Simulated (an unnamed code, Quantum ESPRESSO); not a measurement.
# Quantum ESPRESSO and the unnamed code on the carriers of NaMgBr3 (invented, perovskite type), part 2 of 6

How far can the band-edge numbers of NaMgBr3 (invented, perovskite type) be trusted? Compute them twice, with different programs.

Quantum ESPRESSO 7.5 and the unnamed code; DFT PBE, scalar-relativistic, plane waves, GBRV ultrasoft pseudopotentials (the session's first sound run).

So far. Step 2 (Ground state, Quantum ESPRESSO): At this level the gap is 2.74 eV on the k-mesh of the self-consistent run, which can miss the band edges.

### Step 3. Bands over the whole zone, Quantum ESPRESSO

A mesh of 10×10×10 points at fixed density shows where the extrema lie and feeds the interpolation.

Contents of nscf.in:

```
&control
  verbosity = 'high'
   calculation = 'nscf'
   prefix = 'x'
   outdir = './tmp'
   pseudo_dir = './pseudo'
/
&system
  nbnd = 31
   ibrav = 0
   nat = 5
   ntyp = 3
   ecutwfc = 45.0
   ecutrho = 270.0
   occupations = 'fixed'
/
&electrons
  diago_full_acc = .true.
  diago_thr_init = 1.0d-9
   conv_thr = 1.0d-12
   mixing_beta = 0.7
   electron_maxstep = 100
/
ATOMIC_SPECIES
 Na     22.9898  Na.upf
 Mg     24.3050  Mg.upf
 Br     79.9040  Br.upf
CELL_PARAMETERS angstrom
     5.311130960    0.000000000    0.000000000
     0.000000000    5.311130960    0.000000000
     0.000000000    0.000000000    5.311130960
ATOMIC_POSITIONS crystal
 Na     0.000000000   0.000000000   0.000000000
 Mg     0.500000000   0.500000000   0.500000000
 Br     0.500000000   0.500000000   0.000000000
 Br     0.500000000   0.000000000   0.500000000
 Br     0.000000000   0.500000000   0.500000000
K_POINTS automatic
 10 10 10 0 0 0
```

Launch:

```
> OMP_NUM_THREADS=1 mpirun -n 4 pw.x -nk 4 -in nscf.in > nscf.out
```

Output:

```text
[banner, memory and clock lines left out]
Program PWSCF v.7.5

     Atomic positions and unit cell read from directory:
     ./tmp/x.save/

     Message from routine setup:
     using ibrav=0 with symmetry is DISCOURAGED, use correct ibrav instead

     G-vector sticks info

     bravais-lattice index     =            0
     lattice parameter (alat)  =      10.0366  a.u.
     unit-cell volume          =    1011.0151 (a.u.)^3
     number of atoms/cell      =            5
     number of atomic types    =            3
     number of electrons       =        40.00
     number of Kohn-Sham states=           31
     kinetic-energy cutoff     =      45.0000  Ry
     charge density cutoff     =     270.0000  Ry
     Exchange-correlation=  SLA  PW   PBX  PBC
                           (   1   4   3   4   0   0   0)

     celldm(1)=  10.036583  celldm(2)=   0.000000  celldm(3)=   0.000000
     celldm(4)=   0.000000  celldm(5)=   0.000000  celldm(6)=   0.000000

     crystal axes: (cart. coord. in units of alat)
               a(1) = (   1.000000   0.000000   0.000000 )
               a(2) = (   0.000000   1.000000   0.000000 )
               a(3) = (   0.000000   0.000000   1.000000 )

     reciprocal axes: (cart. coord. in units 2 pi/alat)
               b(1) = (  1.000000  0.000000  0.000000 )
               b(2) = (  0.000000  1.000000  0.000000 )
               b(3) = (  0.000000  0.000000  1.000000 )

     PseudoPot. # 1 for Na read from file:
     ./pseudo/Na.upf
     Pseudo is Ultrasoft, Zval =  9.0
     Using radial grid of  819 points,  5 beta functions with:
                l(1) =   0
                l(2) =   0
                l(3) =   1
                l(4) =   1
                l(5) =   2
     Q(r) pseudized with  8 coefficients,  rinner =    1.250   1.250   1.250
                                                       1.250   1.250

     PseudoPot. # 2 for Mg read from file:
     ./pseudo/Mg.upf
     Pseudo is Ultrasoft, Zval = 10.0
     Using radial grid of  821 points,  7 beta functions with:
                l(1) =   0
                l(2) =   0
                l(3) =   0
                l(4) =   1
                l(5) =   1
                l(6) =   2
                l(7) =   2
     Q(r) pseudized with  8 coefficients,  rinner =    1.200   1.200   1.200
                                                       1.200   1.200

     PseudoPot. # 3 for Br read from file:
     ./pseudo/Br.upf
     Pseudo is Ultrasoft + core correction, Zval =  7.0
     Using radial grid of  879 points,  6 beta functions with:
                l(1) =   0
                l(2) =   0
                l(3) =   1
                l(4) =   1
                l(5) =   2
                l(6) =   2
     Q(r) pseudized with  8 coefficients,  rinner =    1.100   1.100   1.100
                                                       1.100   1.100

     atomic species   valence    mass     pseudopotential
     Na                9.00    22.98980     Na( 1.00)
     Mg               10.00    24.30500     Mg( 1.00)
     Br                7.00    79.90400     Br( 1.00)

     48 Sym. Ops., with inversion, found

   Cartesian axes

     site n.     atom                  positions (alat units)
         1        Na     tau(   1) = (   0.0000000   0.0000000   0.0000000  )
         2        Mg     tau(   2) = (   0.5000000   0.5000000   0.5000000  )
         3        Br     tau(   3) = (   0.5000000   0.5000000   0.0000000  )
         4        Br     tau(   4) = (   0.5000000   0.0000000   0.5000000  )
         5        Br     tau(   5) = (   0.0000000   0.5000000   0.5000000  )

   Crystallographic axes

     site n.     atom                  positions (cryst. coord.)
         1        Na     tau(   1) = (  0.0000000  0.0000000  0.0000000  )
         2        Mg     tau(   2) = (  0.5000000  0.5000000  0.5000000  )
         3        Br     tau(   3) = (  0.5000000  0.5000000  0.0000000  )
         4        Br     tau(   4) = (  0.5000000  0.0000000  0.5000000  )
         5        Br     tau(   5) = (  0.0000000  0.5000000  0.5000000  )

     number of k points=    56
                       cart. coord. in units 2pi/alat
        k(    1) = (   0.0000000   0.0000000   0.0000000), wk =   0.0020000
        k(    2) = (   0.0000000   0.0000000   0.1000000), wk =   0.0120000
        k(    3) = (   0.0000000   0.0000000   0.2000000), wk =   0.0120000
        k(    4) = (   0.0000000   0.0000000   0.3000000), wk =   0.0120000
        k(    5) = (   0.0000000   0.0000000   0.4000000), wk =   0.0120000
        k(    6) = (   0.0000000   0.0000000  -0.5000000), wk =   0.0060000
        [...]

                       cryst. coord.
        k(    1) = (   0.0000000   0.0000000   0.0000000), wk =   0.0020000
        k(    2) = (   0.0000000   0.0000000   0.1000000), wk =   0.0120000
        k(    3) = (   0.0000000   0.0000000   0.2000000), wk =   0.0120000
        k(    4) = (   0.0000000   0.0000000   0.3000000), wk =   0.0120000
        k(    5) = (   0.0000000   0.0000000   0.4000000), wk =   0.0120000
        k(    6) = (   0.0000000   0.0000000  -0.5000000), wk =   0.0060000
        [...]

     Dense  grid:    75445 G-vectors     FFT dimensions: (  54,  54,  54)

     Smooth grid:    41347 G-vectors     FFT dimensions: (  45,  45,  45)

     The potential is recalculated from file :
     ./tmp/x.save/charge-density

     Starting wfcs are   22 randomized atomic wfcs +    9 random wfcs

     Band Structure Calculation
     Davidson diagonalization with overlap

     Computing kpt #:     1  of    14 on this pool

     Computing kpt #:     2  of    14 on this pool

     Computing kpt #:     3  of    14 on this pool

     Computing kpt #:     4  of    14 on this pool

     Computing kpt #:     5  of    14 on this pool

     Computing kpt #:     6  of    14 on this pool

     Computing kpt #:     7  of    14 on this pool

     Computing kpt #:     8  of    14 on this pool

     Computing kpt #:     9  of    14 on this pool

     Computing kpt #:    10  of    14 on this pool

     Computing kpt #:    11  of    14 on this pool

     Computing kpt #:    12  of    14 on this pool

     Computing kpt #:    13  of    14 on this pool

     Computing kpt #:    14  of    14 on this pool

     ethr =  1.00E-09,  avg # of iterations = 38.7

     End of band structure calculation

          k = 0.0000 0.0000 0.0000 (  5137 PWs)   bands (ev):

   -73.1657 -49.7445 -39.9291 -39.9291 -39.9291 -21.6438 -21.6438 -21.6438
   -11.9337 -11.1797 -11.1797  -1.2288  -1.2288  -1.2288   1.0765   1.0765
     1.0765   1.3437   1.3437   1.3437   4.6162   5.0798   8.9198   8.9198
     8.9198   8.9254   8.9254  11.3746  11.3746  11.3746  13.5030

          k = 0.0000 0.0000 0.1000 (  5137 PWs)   bands (ev):

   -73.1657 -49.7445 -39.9291 -39.9291 -39.9291 -21.6438 -21.6438 -21.6438
   -11.9183 -11.1962 -11.1791  -1.2126  -1.2064  -1.2064   1.0503   1.0503
     1.0549   1.2028   1.3194   1.3194   4.8067   5.1920   8.8903   8.9552
     9.0137   9.0137   9.0544  11.2999  11.3000  11.3000  13.2416

          k = 0.0000 0.0000 0.2000 (  5177 PWs)   bands (ev):

   -73.1657 -49.7445 -39.9292 -39.9291 -39.9291 -21.6439 -21.6438 -21.6438
   -11.8742 -11.2432 -11.1776  -1.1615  -1.1440  -1.1440   0.8697   0.9570
     0.9570   0.9996   1.2792   1.2792   5.2722   5.5281   8.7291   9.0561
     9.2484   9.2484   9.4226  11.1958  11.1958  11.2333  12.3218

          k = 0.0000 0.0000 0.3000 (  5166 PWs)   bands (ev):

   -73.1657 -49.7445 -39.9292 -39.9291 -39.9291 -21.6440 -21.6438 -21.6438
   -11.8081 -11.3129 -11.1758  -1.0738  -1.0569  -1.0569   0.4911   0.8069
     0.8069   0.9337   1.2588   1.2588   5.8316   6.0692   8.3633   9.2020
     9.4889   9.4889   9.9695  11.1679  11.2700  11.2700  11.4571

     [... levels at further points cut ...]
          k =-0.5000-0.5000-0.5000 (  5232 PWs)   bands (ev):

   -73.1657 -49.7445 -39.9292 -39.9292 -39.9292 -21.6440 -21.6440 -21.6440
   -11.4066 -11.4066 -11.4066  -2.9126  -0.5158  -0.5158  -0.5158   0.7609
     0.7609   1.8720   1.8720   1.8720   5.7578   7.7250   7.7250   7.7250
    10.6645  10.6645  10.6645  11.5305  11.6847  11.6847  11.6847

     highest occupied, lowest unoccupied level (ev):     1.8720    4.6162

     XML data file, pseudopotentials, collected wavefunctions
```

Numbers from this step:

```
gap on the band mesh : 2.744 eV
```

(Part 2 of 6 ends here.)

[Launcher and loader lines and one remark on files are left out of these logs.]

[Logs are printed without paths, hosts, clocks, repeated set-up lines and the standing remarks that a program may print on its own settings, such as how far it seeks lower states.]

[Hosts, paths, dates, database ids (printed as entryN), source tags and the programs' standing remarks are cut or masked in the printed files.]
